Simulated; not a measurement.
**What other settings do to the phonons of In2Se (model cell, started as cuprite)**

Which inputs matter for the phonons of In2Se (model cell, started as cuprite), and which break the run?

Method: DFT PBEsol, scalar-relativistic, plane waves, PAW.

Report form: the programs' logs are mostly left out.

The structure was built from a prototype and need not be the compound's stable phase.

### 1. Starting point

The structure is cubic, space group Pn-3m (No. 224). The conventional cell has a = 6.628 Å, b = 6.628 Å, c = 6.628 Å, α = 90.00°, β = 90.00°, γ = 90.00°. Nearest to Se lie 4 In at 2.87 Å. Nearest to In lie 2 Se at 2.87 Å. Farther neighbours and most contacts between anions are not listed.

### 2. Zone-centre response

The cell comes from relaxations at this level that are not shown. The zone centre comes first: it holds the modes that light can see, as far as symmetry allows. No field response is asked, since the mesh shows no gap.

File input.yaml:

```yaml
crystal:
  lattice:
    - [6.6284302234, 0.0, 0.0]
    - [0.0, 6.6284302234, 0.0]
    - [0.0, 0.0, 6.6284302234]
  atoms:
    - { symbol: Se, position: [0.0, 0.0, 0.0] }
    - { symbol: Se, position: [0.5, 0.5, 0.5] }
    - { symbol: In, position: [0.25, 0.25, 0.25] }
    - { symbol: In, position: [0.75, 0.75, 0.25] }
    - { symbol: In, position: [0.75, 0.25, 0.75] }
    - { symbol: In, position: [0.25, 0.75, 0.75] }
kpoints:
  mp_grid: { grid: [6, 6, 6] }
hamiltonian:
  xc: pbesol
scf:
  occupations: { method: methfessel_paxton, width: 0.2 }
output:
  eigenvalues: true
phonons:
  method: dfpt
```

On the command line:

```
$ dft run input.yaml --threads 8 --pin off --max-ram 14336MiB --backend cpu --events-out ev --progress --plain --runs-dir out
```

Wall time 43 s (8 threads of Arm Neoverse V2, shared host); peak memory 3.7 GiB.

Numbers from this step:

* volume per atom: 48.54 Å³
* gap on the k-mesh: 0 eV
* sum-rule residual before enforcement: 2.67e-5 eV/Å²
* point group: m-3m
* highest optical mode at the zone centre (no LO-TO term): 119.0 cm⁻¹
* lowest optical zone-centre mode: -116.3 cm⁻¹

Patterns of degenerate modes are one choice out of their space. The modes at Γ (shares of kinetic energy by element, %) (negative means imaginary):

| mode | frequency (cm⁻¹) | symmetry | Se % | In % |
| --- | --- | --- | --- | --- |
| 1 | -116.3 | T1u | 74 | 26 |
| 2 | -116.3 | T1u | 74 | 26 |
| 3 | -116.3 | T1u | 74 | 26 |
| 4 | -101.8 | T2g | 100 | 0 |
| 5 | -101.8 | T2g | 100 | 0 |
| 6 | -101.8 | T2g | 100 | 0 |
| 7 | -74.0 | T2u | 0 | 100 |
| 8 | -74.0 | T2u | 0 | 100 |
| 9 | -74.0 | T2u | 0 | 100 |
| 10 | -60.2 | Eu | 0 | 100 |
| 11 | -60.2 | Eu | 0 | 100 |
| 12 | 0.0 | acoustic | 26 | 74 |
| 13 | 0.0 | acoustic | 26 | 74 |
| 14 | 0.0 | acoustic | 26 | 74 |
| 15 | 37.1 | T1u | 1 | 99 |
| 16 | 37.1 | T1u | 1 | 99 |
| 17 | 37.1 | T1u | 1 | 99 |
| 18 | 119.0 | A2u | 0 | 100 |

Displacements in mode 1 (-116.3 cm⁻¹), the largest set to 1:
```
Se1  0.00  0.34  1.00
Se2  0.00  0.34  1.00
In3  0.06 -0.07 -0.33
In4 -0.03 -0.16 -0.36
In5  0.03 -0.16 -0.36
In6 -0.06 -0.07 -0.33
```

Displacements in mode 18 (119.0 cm⁻¹), the largest set to 1:
```
Se1  0.00  0.00  0.00
Se2  0.00  0.00  0.00
In3  1.00  1.00  1.00
In4 -1.00 -1.00  1.00
In5 -1.00  1.00 -1.00
In6  1.00 -1.00 -1.00
```

Before it was imposed, the acoustic sum rule was missed by 2.7e-5 eV/Å². Small misses are needed for a sound result but don't prove that mesh and cutoff are converged. The lowest optical mode is imaginary, 116.3i cm⁻¹, so the energy falls along it.

### 3. Response at finite wavevector

Stability and thermal properties need the whole zone. Linear response on a 2×2×2 q mesh gives force constants as far as a supercell of that size would.

Edit input.yaml of step 2 so:

```diff
@@ -22 +22,8 @@
   method: dfpt
+  qmesh: [2, 2, 2]
+  temperatures: { t_max: 1000, t_step: 50 }
+  qpath:
+    path:
+      - [[0.0, 0.0, 0.0], [0.0, 0.5, 0.0], [0.5, 0.5, 0.0], [0.0, 0.0, 0.0], [0.5, 0.5, 0.5], [0.0, 0.5, 0.0]]
+      - [[0.5, 0.5, 0.5], [0.5, 0.5, 0.0]]
+    npoints: 10
```

Wall time 3.1 min (8 threads); peak memory 4.3 GiB.

Numbers from this step:

```yaml
sum_rule_residual_before_enforcement: 6.71e-5 eV/Å²
lowest_frequency_on_the_path: -116.5 cm⁻¹
highest_frequency_on_the_path_or_at_a_solved_wavevector: 124.2 cm⁻¹
lowest_mode_on_the_q_mesh_acoustic_modes_at_gamma_apart: -116.3 cm⁻¹
```

Frequencies (cm⁻¹) solved at each irreducible wavevector; negative means imaginary. Frequencies by wavevector, by row:

| q in reciprocal lattice units | star | mode 1 | mode 2 | mode 3 | mode 4 | mode 16 | mode 17 | mode 18 |
| --- | --- | --- | --- | --- | --- | --- | --- | --- |
| 0 0 0 | 1 | -116.3 | -116.3 | -116.3 | -101.8 | 37.1 | 37.1 | 119 |
| 0 0 -0.5 | 3 | -98.3 | -98.3 | -83.9 | -83.9 | 38.4 | 81.3 | 81.3 |
| 0 -0.5 -0.5 | 3 | -105.4 | -105.4 | -90.4 | -90.4 | 37.9 | 84.8 | 84.8 |
| -0.5 -0.5 -0.5 | 1 | -104.7 | -104.7 | -104.7 | -82.5 | 42.7 | 42.7 | 124.2 |

Symmetry leaves 4 wavevectors to solve. The lowest mode among them, the acoustic zeros apart, lies at Γ and is imaginary, 116.3i cm⁻¹, so the energy falls along it.

### 4. Test: finite displacements in the unit cell alone

The change under test: finite displacements in the unit cell alone. Against the base run the input also has a cap on SCF iterations.

input.yaml, the sections that differ from step 3:

```yaml
scf:
  occupations: { method: methfessel_paxton, width: 0.2 }
  max_iter: 70
phonons:
  method: fd
# crystal, kpoints, hamiltonian, output: as in step 3
```

Run time: 0.02 s. Hardware: 8 threads; peak memory 0.031 GiB.

The input was rejected at the start.

The program's message: “Error: invalid value for `phonons.supercell`: required by the finite-displacement method on a deck with neither qmesh nor qpoints — the diagonal repeat sets the real-space truncation of the force cons …”

The fault put into the input: finite displacements without a supercell.

### 5. Test: cold smearing 0.2 eV

The change under test: cold smearing 0.2 eV. Smearing changes how the states near the Fermi level or the gap screen a displacement.

input.yaml, the sections that differ from step 4:

```yaml
scf:
  occupations: { method: cold, width: 0.2 }
phonons:
  method: dfpt
  qmesh: [2, 2, 2]
  temperatures: { t_max: 1000, t_step: 50 }
  qpath:
    path:
      - [[0.0, 0.0, 0.0], [0.0, 0.5, 0.0], [0.5, 0.5, 0.0], [0.0, 0.0, 0.0], [0.5, 0.5, 0.5], [0.0, 0.5, 0.0]]
      - [[0.5, 0.5, 0.5], [0.5, 0.5, 0.0]]
    npoints: 10
# crystal, kpoints, hamiltonian, output: as in step 4
```

It took 3.2 min on 8 threads; peak memory 4.3 GiB.

This step gave:

```yaml
sum_rule_residual_before_enforcement: 4.75e-5 eV/Å²
lowest_frequency_on_the_path: -136.2 cm⁻¹
highest_optical_mode_at_the_zone_centre_no_lo_to_term: 119 cm⁻¹
lowest_optical_zone_centre_mode: -118.8 cm⁻¹
lowest_mode_on_the_q_mesh_acoustic_modes_at_gamma_apart: -134.2 cm⁻¹
```

Frequencies (cm⁻¹) solved at each irreducible wavevector; negative means imaginary. Frequencies by wavevector, by row:

| q in reciprocal lattice units | star | mode 1 | mode 2 | mode 3 | mode 4 | mode 16 | mode 17 | mode 18 |
| --- | --- | --- | --- | --- | --- | --- | --- | --- |
| 0 0 0 | 1 | -118.8 | -118.8 | -118.8 | -114.7 | 37.9 | 37.9 | 119 |
| 0 0 -0.5 | 3 | -130.3 | -130.3 | -106.3 | -106.3 | 39.4 | 79.8 | 79.8 |
| 0 -0.5 -0.5 | 3 | -134.2 | -134.2 | -109.6 | -109.6 | 38.7 | 82 | 82 |
| -0.5 -0.5 -0.5 | 1 | -110.5 | -110.5 | -110.5 | -109.7 | 42.8 | 42.8 | 124.2 |

Patterns of degenerate modes are one choice out of their space. Modes at Γ, with each element's share of the kinetic energy (negative means imaginary):

| mode | frequency (cm⁻¹) | symmetry | Se % | In % |
| --- | --- | --- | --- | --- |
| 1 | -118.8 | T2g | 100 | 0 |
| 2 | -118.8 | T2g | 100 | 0 |
| 3 | -118.8 | T2g | 100 | 0 |
| 4 | -114.7 | T1u | 74 | 26 |
| 5 | -114.7 | T1u | 74 | 26 |
| 6 | -114.7 | T1u | 74 | 26 |
| 7 | -74.3 | T2u | 0 | 100 |
| 8 | -74.3 | T2u | 0 | 100 |
| 9 | -74.3 | T2u | 0 | 100 |
| 10 | -64.0 | Eu | 0 | 100 |
| 11 | -64.0 | Eu | 0 | 100 |
| 12 | 0.0 | acoustic | 26 | 74 |
| 13 | 0.0 | acoustic | 26 | 74 |
| 14 | 0.0 | acoustic | 26 | 74 |
| 15 | 37.9 | T1u | 1 | 99 |
| 16 | 37.9 | T1u | 1 | 99 |
| 17 | 37.9 | T1u | 1 | 99 |
| 18 | 119.0 | A2u | 0 | 100 |

With cold smearing 0.2 eV the modes on the same q mesh, paired by rank, move by up to 33.9 cm⁻¹.

### 6. Summary of results

```json
{
  "highest optical mode at the zone centre (no LO-TO term), base": "119 cm⁻¹",
  "lowest optical zone-centre mode, base": "-116 cm⁻¹",
  "highest optical mode at the zone centre (no LO-TO term), cold smearing 0.2 eV": "119 cm⁻¹",
  "lowest optical zone-centre mode, cold smearing 0.2 eV": "-119 cm⁻¹"
}
```

**Reading.** With finite displacements in the unit cell alone the run was refused at the start: finite displacements without a supercell. With cold smearing 0.2 eV the modes on the same q mesh, paired by rank, move by up to 33.9 cm⁻¹. The base run itself has imaginary modes: it ran to its end, but the structure is not a minimum. With no gap, or one that is small against the smearing, the frequencies hang on the k mesh and the smearing, most of all near Kohn anomalies. The starting cell was built on a prototype and not taken from a measurement, so the phase need not exist. These are harmonic frequencies at zero temperature: anharmonic shifts, linewidths and thermal expansion are left out.

[Logs are printed without paths, hosts, clocks, repeated set-up lines and the standing remarks that a program may print on its own settings, such as how far it seeks lower states.]

[Hosts, paths, dates, database ids (printed as entryN), source tags and the programs' standing remarks are cut or masked in the printed files.]
